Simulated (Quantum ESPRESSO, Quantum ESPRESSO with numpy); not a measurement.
# BN (6H polytype, cell built by hand): Seebeck coefficient, 600 K against p-type doping, fitted and tested on a withheld row

System: BN (6H polytype, cell built by hand), 6 B and 6 N in the cell, space group P6_3mc. Cell as run: a = 2.548, b = 2.548, c = 12.535 Å, angles 90.0, 90.0, 120.0°, 12 atoms. From the study “Band extrema and thermoelectric coefficients of BN (6H polytype, cell built by hand)”.

Method: DFT PBEsol, scalar-relativistic, plane waves, GBRV ultrasoft pseudopotentials (Quantum ESPRESSO 7.5). Settings shared by all rows: cutoff 45 Ry. Semilocal functionals usually give gaps that are too small, and light masses that are too light along with them. The cell was built by hand with ideal stacking and relaxed free-standing, without a substrate.

Mean of the diagonal.

The table, with one value held back:

| p-type doping (cm⁻³) | Seebeck coefficient, 600 K (μV/K) |
| --- | --- |
| 1.000e17 | 843.2 |
| 1.000e18 | ? |
| 3.000e18 | 550.2 |
| 1.000e19 | 446.8 |
| 3.000e19 | 353.1 |
| 1.000e20 | 252.7 |
| 3.000e20 | 167.8 |
| 1.000e21 | 93.7 |

**Question.** Choose a law, fit it, and give the withheld Seebeck coefficient, 600 K (p-type doping = 1.000e18 cm⁻³).

**Law.** For a non-degenerate semiconductor the Seebeck coefficient moves by (k/e) ln 10 = 198 μV/K for each decade of carriers, a straight line in log10 n. Only rows with |S| over 200 μV/K (a picked bound, near the onset of degeneracy) and past any maximum of |S| are used. In symbols, S = c0 + c1 log10 n, with Seebeck coefficient, 600 K in μV/K.

**Fit.** Least squares on 5 rows: the means are 18.7908 for log10 n and 489.2 for the value; the sums about the means are Sxx = 5.28223 and Sxy = -1041.32. So c1 = Sxy/Sxx = -197.137 and c0 = 489.2 − c1 × 18.7908 = 4193.56.

| p-type doping (cm⁻³) | log10 n | computed | fit | computed − fit |
| --- | --- | --- | --- | --- |
| 1.000e17 | 17 | 843.2 | 842.23 | 0.97 |
| 3.000e18 | 18.477 | 550.2 | 551.06 | -0.86 |
| 1.000e19 | 19 | 446.8 | 447.96 | -1.16 |
| 3.000e19 | 19.477 | 353.1 | 353.92 | -0.82 |
| 1.000e20 | 20 | 252.7 | 250.82 | 1.88 |

The slope is -197 μV/K a decade, 99 % of the non-degenerate 198.

**Prediction.** At p-type doping = 1.000e18 cm⁻³, log10 n = 18, so the law predicts 645.09 μV/K. The computed value is 644.8 μV/K, 0.29 below the prediction (under 0.1 % of it). The row lies between fitted rows, so this is an interpolation. The miss is smaller than the rms residual of the fit, 1.20.

Wall times in the study that this comes from, which may hold more runs than are used here (Quantum ESPRESSO's pw.x, PBEsol, BN, 12 atoms, cutoff 45 Ry), all on 4 MPI ranks of Arm Neoverse V2, shared host:

| run | k-mesh | dense mesh | runs | wall time |
| --- | --- | --- | --- | --- |
| SCF | 9×9×2 | – | 2 | 11 to 13 s each |
| cell relaxation | 9×9×2 | – | 1 | 62 s |
| states at fixed density | 24×24×4 | 24×24×4 | 1 | 64 s |
| bands at fixed density | – | – | 2 | 27 to 38 s each |

Each time is that of one step. Some steps read the files of earlier runs, which need not all be listed here.

[Hosts, paths, dates, database ids (printed as entryN), source tags and the programs' standing remarks are cut or masked in the printed files.]
